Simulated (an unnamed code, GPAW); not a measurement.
# H2 in line between two Sn chains: relaxation, then transmission at several levels, part 2 of 4

Aim: the conductance of H2 in line between two Sn chains after relaxation, and whether geometry, basis or functional moves it most.

GPAW 26.7.0 and the unnamed code; unnamed-code plane waves; relaxation of the junction with the lead ends held; PAW set soft_1 (the session's first sound run).

So far. Step 2 (Relaxing the atoms): The relaxation lowered the energy of the cell by 4.70 eV.

### 3. Plane waves, PBE

A plane-wave run comes first: its basis does not favour the atoms, so it serves as the reference for the orbital bases.

This step: unnamed-code plane waves; Landauer transmission by layers, zero bias; PAW set soft_1 (unnamed code).

Input file input.yaml:

```yaml
crystal:
  lattice:
    - [9.0, 0.0, 0.0]
    - [0.0, 9.0, 0.0]
    - [0.0, 0.0, 34.3268]
  atoms:
    - { symbol: Sn, position: [0.5, 0.5, 0.040056166] }
    - { symbol: Sn, position: [0.5, 0.5, 0.1201684981] }
    - { symbol: Sn, position: [0.5, 0.5, 0.2002808301] }
    - { symbol: Sn, position: [0.5, 0.5, 0.2803931622] }
    - { symbol: Sn, position: [0.6686838543, 0.5093853105, 0.3487864111] }
    - { symbol: Sn, position: [0.3319276652, 0.5089584783, 0.3488545615] }
    - { symbol: H, position: [0.4959243063, 0.4842173855, 0.4826798348] }
    - { symbol: H, position: [0.5279286425, 0.5110133213, 0.5016258876] }
    - { symbol: Sn, position: [0.487440497, 0.6650632869, 0.6507566655] }
    - { symbol: Sn, position: [0.4870428336, 0.3282658397, 0.6517079547] }
    - { symbol: Sn, position: [0.5, 0.5, 0.7196068378] }
    - { symbol: Sn, position: [0.5, 0.5, 0.7997191699] }
    - { symbol: Sn, position: [0.5, 0.5, 0.8798315019] }
    - { symbol: Sn, position: [0.5, 0.5, 0.959943834] }
kpoints:
  mp_grid: { grid: [1, 1, 3] }
hamiltonian:
  xc: pbe
  pseudopotentials: { kind: paw, paw: { folder: soft_1 } }
scf:
  occupations: { method: fermi_dirac, width: 0.1 }
output:
  transmission:
    leads: [[0, 1]]
    e_range: [-2, 2]
    de: 0.025
    kmesh: [1, 1]
    reduced_basis: true
  write_potential: true
  write_density: true
  volumetric_format: npy
  elf: true
```

Launch:

```console
> dft run input.yaml --threads 4 --pin off --max-ram 8192MiB --backend cpu --events-out ev --progress --plain --runs-dir out
```

Numbers of over 12 decimals in the logs are rounded to 6 here.

What it wrote:

```text
[...]
Crystal: 14 atoms, lattice volume = 2780.471 Å³
Basis set: ecut = 420 eV, 54311 PW (Γ)
Bands: 102, of which v1, the nominal top of the filled ones, is band 85 counted from 1 (84 counted from 0)
Symmetry: 1 space group operations
[...]
k-points: 2 of 3 (time reversal used)
[...]
SCF iter   1: F=—  HF=-72310.611758 eV  |F-HF|=—  |Δ(HF+E_count)|=         —  Δρ=1.09e-2  dr2=5.89e0  ethr=3.10e-3  ⟨swp⟩=6.5  Hψ=752  notcnv=0
[...]
SCF iter  10: F=-72308.974084 eV  HF=-72308.974084 eV  |F-HF|=1.14e-9  |Δ(HF+E_count)|=   2.65e-8  Δρ=5.52e-7  dr2=1.49e-8  ethr=5.88e-11  ⟨swp⟩=5.0  Hψ=480  notcnv=0
SCF 1 converged in 10 iterations: F = -72308.974084 eV  dr2 = 1.49e-8
[...]
transmission: 43 of 258 steps passed
transmission: 86 of 258 steps passed
[...]
transmission: 258 of 258 steps passed
WARN: The output density's exchange-correlation potential varies sharply where the density is thin. Do not read a vacuum level from v_tot or v_xc, or from such a field of the output density. On a cell that repeats whose density bears no net charge and no dipole along the vacuum's axis use v_es (v_loc + v_h of the components); under efield.dipole_correction with no amplitude use v_es + v_field, which holds any externa [...]
SCF converged after 10 iterations
Free energy (F): -72308.974084 eV
[...]
Internal energy: -72308.561133 eV  (E = F + TS)
E sigma→0 (E₀):  -72308.767608 eV
Entropy (-TS):   -0.412951 eV (-29.497 meV/atom)
Fermi energy:    -2.660696 eV
[...]
--- Band table (eV) ---
  k-point 0: bands = [... 81 lower, -3.1170, -2.9222, -2.8695, -2.8688, -2.4578, -2.4366, -2.4352, -1.8320, ... 13 higher]
  k-point 1: bands = [... 81 lower, -3.1170, -2.9213, -2.8694, -2.8688, -2.4599, -2.4367, -2.4356, -1.8318, ... 13 higher]
--- Transmission ---
  basis      : 717 plane waves across, 43 finite elements along
  points     : 1, standing for a mesh of 1 x 1
  filling    : by the input's occupations and mesh, since the crystals that have channels conduct as metals do. If one of these is a semiconductor, that mesh has misplaced its level
  energies   : 161 from -2.000000 to 2.000000 eV about the Fermi level, 0.025000 eV apart; the leads are filled to 0.000000 eV, and channels, transmission and decay are at 0.000000 eV
  crystal 0  : Sn1, at the sites [0, 1], period 2.7500 Å, over 22.00 Å; its Hamiltonian steps by up to 91.4 meV: too much for a lead, lay more layers or, if its atoms are ordered, name the step of that order
    offset         : up to 0.0000 Å between an atom of the period and one for which it stands
    filled         : 57.2 meV over the level at which it is neutral
    channels       : 3.000000e0 a spin
    conductance    : 2.8697e14 S/m² at 300 K; may be off by some 0.0 % by where its bands' edges are placed, 0.0 % from the distance to neutral
  junction   : crystal 0 to crystal 0, 0.70 to 32.27 Å
    transmission   : 4.144563e-5 a spin
    error estimate : 3.183974e-9 a spin from the reduction of the transverse basis, at the most 5.286160e-8 at 1.475000 eV
    conductance    : 4.0995e9 S/m² at 300 K (4.0989e9 on every other energy)
    error estimate : 0.0 % from the energy spacing and 0.0 % from band edges of the leads and from resonances (wavevectors taken as independent; lower de), 0.0 % from the reduction of the transverse basis, 67.3 % from the steps of its leads' Hamiltonians or their offsets (lay more layers), 27.1 % from the distance to neutral
    resistance     : 2.4393e2 Ω µm² beyond half of each lead's own
```

Wall time 2.1 min (4 threads of Arm Neoverse V2, shared host); peak memory 2.8 GiB; 5.8 min of CPU time.

This step gave:

```yaml
lead_level: 0 eV from the Fermi level
transmission_at_the_fermi_level_one_spin: 4.14e-5
open_channels_of_the_lead_at_the_fermi_level_one_spin: 3
step_of_the_potential_along_the_lead: 91.4 meV
offset_of_the_lead: 0 Å
filling_of_the_lead_less_its_bulk_value_in_size: 57.2 meV
conductance: 4.29e-5 G₀
```

One spin. The transmission, zone mean by energy, zero at the Fermi level:

energy (eV), transmission, zone mean and a bar:
```
   -2.000    0.00000 
   -1.900    0.00000 
   -1.800    0.00000 
   -1.700    0.00000 
   -1.600    0.00000 
   -1.500    0.00000 
   -1.400    0.00000 
   -1.300    0.00000 
   -1.200    0.00000 
   -1.100    0.00000 
   -1.000    0.00000 
   -0.900    0.00000 
   -0.800    0.00000 
   -0.700    0.00000 
   -0.600    0.00000 
   -0.500    0.00000 
   -0.400    0.00000 #
   -0.300    0.00009 ####################
   -0.250    0.00014 ##############################
   -0.200    0.00012 #########################
   -0.100    0.00006 ##############
    0.000    0.00004 #########
    0.100    0.00003 #######
    0.200    0.00003 ######
    0.300    0.00002 #####
    0.400    0.00002 #####
    0.500    0.00002 #####
    0.600    0.00002 #####
    0.700    0.00002 #####
    0.800    0.00002 #####
    0.900    0.00003 #####
    1.000    0.00003 ######
    1.100    0.00003 ######
    1.200    0.00003 #######
    1.300    0.00003 #######
    1.400    0.00004 ########
    1.500    0.00004 #########
    1.600    0.00005 ##########
    1.700    0.00005 ###########
    1.800    0.00006 ############
    1.900    0.00006 #############
    2.000    0.00007 ##############
```

One spin. Table of open channels, zone mean by energy, zero at the Fermi level:

```csv
energy (eV),"open channels, zone mean"
-2.000,1
-1.900,1
-1.800,1
-1.700,1
-1.600,1
-1.500,1
-1.400,1
-1.300,1
-1.200,1
-1.100,1
-1.000,1
-0.900,1
-0.800,3
-0.700,3
-0.600,3
-0.500,3
-0.400,3
-0.300,3
-0.200,3
-0.100,3
0.000,3
0.100,3
0.200,3
0.300,3
0.400,3
0.500,3
0.600,3
0.700,3
0.800,3
0.900,3
1.000,3
1.100,3
1.200,3
1.300,3
1.400,3
1.500,3
1.600,3
1.700,3
1.800,3
1.900,3
2.000,3
```

Crystal 0, spin -, k parallel (0, 0); distinct values, listed up to 1.5 1/Å. Table of Im kz of the slowest decaying states by energy, zero at the Fermi level:

| energy (eV) | decay 1 (Å⁻¹) | decay 2 (Å⁻¹) | decay 3 (Å⁻¹) | decay 4 (Å⁻¹) |
| --- | --- | --- | --- | --- |
| -2.000 | 0.502 | 0.504 | 1.19 | 1.31 |
| -1.800 | 0.456 | 0.459 | 1.17 | 1.29 |
| -1.600 | 0.405 | 0.408 | 1.15 | 1.27 |
| -1.400 | 0.345 | 0.349 | 1.12 | 1.24 |
| -1.200 | 0.272 | 0.277 | 1.10 | 1.22 |
| -1.000 | 0.167 | 0.176 | 1.07 | 1.20 |
| -0.800 | 1.05 | 1.18 | 1.26 | 1.26 |
| -0.600 | 1.02 | 1.16 | 1.24 | 1.25 |
| -0.400 | 0.995 | 1.13 | 1.22 | 1.23 |
| -0.200 | 0.967 | 1.11 | 1.20 | 1.20 |
| 0.000 | 0.939 | 1.08 | 1.18 | 1.18 |
| 0.200 | 0.910 | 1.06 | 1.16 | 1.16 |
| 0.400 | 0.880 | 1.03 | 1.14 | 1.14 |
| 0.600 | 0.849 | 1.01 | 1.12 | 1.12 |
| 0.800 | 0.816 | 0.981 | 1.09 | 1.10 |
| 1.000 | 0.783 | 0.953 | 1.07 | 1.08 |
| 1.200 | 0.748 | 0.925 | 1.04 | 1.05 |
| 1.400 | 0.711 | 0.895 | 1.02 | 1.03 |
| 1.600 | 0.672 | 0.865 | 0.988 | 1.01 |
| 1.800 | 0.631 | 0.834 | 0.961 | 0.981 |
| 2.000 | 0.587 | 0.801 | 0.932 | 0.956 |

Crystal 0, spin -, k parallel (0, 0). Re kz of states that move upwards against energy, zero at the Fermi level:

| energy (eV) | channel 1 (Å⁻¹) | channel 2 (Å⁻¹) | channel 3 (Å⁻¹) |
| --- | --- | --- | --- |
| -2.000 | -1.05 | - | - |
| -1.900 | -1.04 | - | - |
| -1.800 | -1.03 | - | - |
| -1.700 | -1.02 | - | - |
| -1.600 | -1.01 | - | - |
| -1.500 | -1.00 | - | - |
| -1.400 | -0.993 | - | - |
| -1.300 | -0.984 | - | - |
| -1.200 | -0.975 | - | - |
| -1.100 | -0.967 | - | - |
| -1.000 | -0.958 | - | - |
| -0.900 | -0.949 | - | - |
| -0.800 | -0.940 | 0.124 | 0.135 |
| -0.700 | -0.932 | 0.196 | 0.204 |
| -0.600 | -0.923 | 0.249 | 0.255 |
| -0.500 | -0.915 | 0.292 | 0.297 |
| -0.400 | -0.906 | 0.330 | 0.335 |
| -0.300 | -0.898 | 0.365 | 0.369 |
| -0.200 | -0.890 | 0.396 | 0.400 |
| -0.100 | -0.881 | 0.425 | 0.429 |
| 0.000 | -0.873 | 0.453 | 0.456 |
| 0.100 | -0.865 | 0.479 | 0.482 |
| 0.200 | -0.857 | 0.504 | 0.507 |
| 0.300 | -0.848 | 0.528 | 0.531 |
| 0.400 | -0.840 | 0.551 | 0.554 |
| 0.500 | -0.832 | 0.573 | 0.576 |
| 0.600 | -0.824 | 0.595 | 0.597 |
| 0.700 | -0.816 | 0.615 | 0.618 |
| 0.800 | -0.809 | 0.636 | 0.639 |
| 0.900 | -0.801 | 0.656 | 0.659 |
| 1.000 | -0.793 | 0.675 | 0.678 |
| 1.100 | -0.785 | 0.694 | 0.697 |
| 1.200 | -0.777 | 0.713 | 0.716 |
| 1.300 | -0.770 | 0.732 | 0.734 |
| 1.400 | -0.762 | 0.750 | 0.753 |
| 1.500 | -0.754 | 0.768 | 0.771 |
| 1.600 | -0.746 | 0.786 | 0.788 |
| 1.700 | -0.739 | 0.804 | 0.806 |
| 1.800 | -0.731 | 0.821 | 0.824 |
| 1.900 | -0.724 | 0.839 | 0.841 |
| 2.000 | -0.716 | 0.856 | 0.859 |

The electrostatic potential energy of an electron (with the applied field's), less the Fermi level, planar mean oscillates, so the rows of the table below give means over windows of 1 Å about each position, cut where the curve ends. Its first 14 maxima inside the range that stand out by 2 % of the span (Å: eV): 1.4: 3.04, 2.7: 4.14, 4.1: 3.08, 5.4: 4.11, 6.9: 2.99, 8.3: 4.14, 9.6: 3.20, 10.7: 3.64, 12.0: 1.72, 15.2: 4.31, 18.9: 4.31, 22.3: 1.72, 23.6: 3.64, 24.7: 3.20. Its first 14 minima: 1.0: 2.97, 1.7: 2.98, 3.7: 3.02, 4.4: 3.01, 6.6: 2.93, 7.2: 2.93, 9.3: 3.12, 10.0: 3.11, 11.6: 1.57, 12.3: 1.56, 16.6: 4.03, 22.0: 1.56, 22.7: 1.56, 24.3: 3.10.

The electrostatic potential energy of an electron (with the applied field's), less the Fermi level, planar mean by z; means over each step:

```
z (Å)  electrostatic potential energy of an electron (with the applied field's), less the Fermi level, planar mean (eV)
    0                                                                                                              3.94
    1                                                                                                              3.12
    2                                                                                                              3.34
    3                                                                                                              3.88
    4                                                                                                              3.06
    5                                                                                                              3.61
    6                                                                                                              3.57
    7                                                                                                              2.97
    8                                                                                                              3.85
    9                                                                                                              3.44
   10                                                                                                              3.22
   11                                                                                                              2.91
   12                                                                                                              1.64
   13                                                                                                              3.12
   14                                                                                                              4.22
   15                                                                                                              4.31
   16                                                                                                              4.23
   17                                                                                                              4.07
   18                                                                                                              4.27
   19                                                                                                              4.31
   20                                                                                                              4.27
   21                                                                                                              3.76
   22                                                                                                              1.82
   23                                                                                                              2.26
   24                                                                                                              3.35
   25                                                                                                              3.22
   26                                                                                                              3.98
   27                                                                                                              3.13
   28                                                                                                              3.22
   29                                                                                                              3.91
   30                                                                                                              3.07
   31                                                                                                              3.55
   32                                                                                                              3.70
   33                                                                                                              3.01
   34                                                                                                              3.62
```

The valence density, planar mean oscillates, so the rows of the table below give means over windows of 2.72 Å about each position, cut where the curve ends. Its maxima inside the range that stand out by 2 % of the span (Å: e/Å³): 1.4: 0.153, 4.1: 0.155, 6.9: 0.154, 9.6: 0.156, 12.0: 0.310, 16.9: 0.0188, 22.3: 0.309, 24.7: 0.156, 27.5: 0.154, 30.2: 0.155, 32.9: 0.153. Its minima: 2.7: 0.0161, 5.4: 0.0164, 8.3: 0.0162, 10.6: 0.0339, 15.0: 3.3e-4, 19.0: 1.5e-4, 23.7: 0.0340, 26.0: 0.0162, 28.9: 0.0164, 31.6: 0.0161.

The valence density, planar mean by z; means over each step:

z (Å), valence density, planar mean (e/Å³) and a bar:
```
     1.36      0.063 ##############
     4.08      0.063 ##############
     6.80      0.063 ##############
     9.52      0.067 ###############
    12.24      0.123 ############################
    14.96      0.002 
    17.68      0.008 #
    20.40      0.014 ###
    23.12      0.133 ##############################
    25.84      0.062 ##############
    28.56      0.062 ##############
    31.28      0.062 ##############
    34.00      0.082 ##################
```

Valence density in the ca plane at fractional y = 0.500, with atoms of Sn and H within 0.2 Å of it. It is the smooth field of the valence electrons, not physical close to the nuclei.

Ten steps, logarithmic in the rise over the least value, from '0' (0 e/Å³) to '9' (11 e/Å³), each cell a mean:
```
00000000000000000000000000000000000000000000
00000000000000000000000000000000000000000000
00000000000000000000000000000000000000000000
00000000000000111100000000000000000000000000
00000000000001222211000000000000000000000000
00000000000012355421000000000000000000000000
00000000000113688742100000000000000000000000
01100000111124799852100000000000000000000000
12221111222223689742100000000000000000000000
35542222455333466531000000001222000000000011
68874234788532333321000000013453100000000011
79985335899742222211000000025554100000000112
79984335899632223221000000024442100000000112
46753223576433345421000000012221000000000012
23322112333323588742100000000000000000000011
11111111112224799852100000000000000000000000
00000000001123699852100000000000000000000000
00000000000012467532100000000000000000000000
00000000000011233321000000000000000000000000
00000000000000111110000000000000000000000000
00000000000000000000000000000000000000000000
00000000000000000000000000000000000000000000
00000000000000000000000000000000000000000000
00000000000000000000000000000000000000000000
```
Columns run along c (16.0 Å, from fractional 0.18 to 0.65 of the cell), rows up along a (9.0 Å). Atoms in or near the plane, at fractional coordinates: Sn at (0.20, 0.50), Sn at (0.28, 0.50), Sn at (0.35, 0.67), Sn at (0.35, 0.33), H at (0.48, 0.50), H at (0.50, 0.53).

Electrostatic potential energy in the ca plane at fractional y = 0.500, with atoms of Sn and H within 0.2 Å of it. With pseudopotentials it is smooth inside the atoms' cores, unlike the true potential.

Values in eV, 13 rows by 16 columns, each cell a mean:
```
  2   2   2   2   2   2   2   2   2   2   2   2   2   2   2   2
  2   2   2   2   2   1   1   2   2   2   2   2   2   2   2   2
  2   2   2   2   0  -8  -6   1   2   2   2   2   2   2   2   2
  1   1   2   1  -4 -20 -20  -1   1   2   2   2   2   2   2   2
 -6  -3  -1  -6  -7 -16 -19  -2   1   2   1   1   1   2   1   1
-22 -18 -11 -22 -14 -16 -13   0   1   1  -6  -9   1   1   1   0
-11 -18 -17  -4 -18  -5  -3   1   1   0 -20  -8   1   1   1  -1
-21 -15  -8 -22 -11 -21 -18  -1   1   1  -1   1   2   2   1   0
 -3  -1   0  -2  -6 -14 -17  -2   1   1   2   2   2   2   1   1
  1   1   2   2  -2 -21 -18  -1   1   2   2   2   2   2   2   2
  2   2   2   2   1  -3  -2   1   2   2   2   2   2   2   2   2
  2   2   2   2   2   2   2   2   2   2   2   2   2   2   2   2
  2   2   2   2   2   2   2   2   2   2   2   2   2   2   2   2
```
Columns run along c (16.0 Å, from fractional 0.18 to 0.65 of the cell; values clipped at the 3rd and 97th percentile), rows up along a (9.0 Å). Atoms in or near the plane, at fractional coordinates: Sn at (0.20, 0.50), Sn at (0.28, 0.50), Sn at (0.35, 0.67), Sn at (0.35, 0.33), H at (0.48, 0.50), H at (0.50, 0.53).

ELF in the ca plane at fractional y = 0.500, with atoms of Sn and H within 0.2 Å of it. It is the smooth field of the valence electrons, not physical close to the nuclei.

Ten even steps from '0' (0.00 × 1e-1) to '9' (9.99 × 1e-1), each cell a mean:
```
00000000000012222110000000000000000000000000
00000000000124555542100000000000000000000000
00000000000135777775420000000000000000000000
00000000001246777887641000000000000000000001
11100000111346655677752100000000000000000011
22221112222344433456753100000254100000000112
34433233444443200135653000005899600000000123
45444345555543100034652000059999940000001234
44344455444543100134541000499999981000001344
32233554322343221234420001899999992000012355
20013443100233333444310003999999994000012455
10002442000133445554310004999999994000012455
10013442000133334454310003999999993000012455
32123443211343222344420001899999981000012455
33334554333443200134531000599999950000012345
44444445555542100034542000069999810000001244
44443334555443100135653000005898200000001233
23322123333444322346763100000231000000000122
11111111112345544567753100000000000000000012
00000000001246777777642000000000000000000001
00000000000246778876531000000000000000000000
00000000000135667654210000000000000000000000
00000000000023343321000000000000000000000000
00000000000012221100000000000000000000000000
```
Columns run along c (16.0 Å, from fractional 0.18 to 0.65 of the cell), rows up along a (9.0 Å). Atoms in or near the plane, at fractional coordinates: Sn at (0.20, 0.50), Sn at (0.28, 0.50), Sn at (0.35, 0.67), Sn at (0.35, 0.33), H at (0.48, 0.50), H at (0.50, 0.53).

The largest of the program's own error estimates on the conductance is 67 %. T at the Fermi level is 4.1e-5; the potential still steps by 91.4 meV from one lead period to the next, more than the program accepts for a lead, so the cell is too short for a firm reference, and the program's own error estimates apply.

[end of part 2 of 4]

[Logs are printed without paths, hosts, clocks, repeated set-up lines and the standing remarks that a program may print on its own settings, such as how far it seeks lower states.]

[Hosts, paths, dates, database ids (printed as entryN), source tags and the programs' standing remarks are cut or masked in the printed files.]
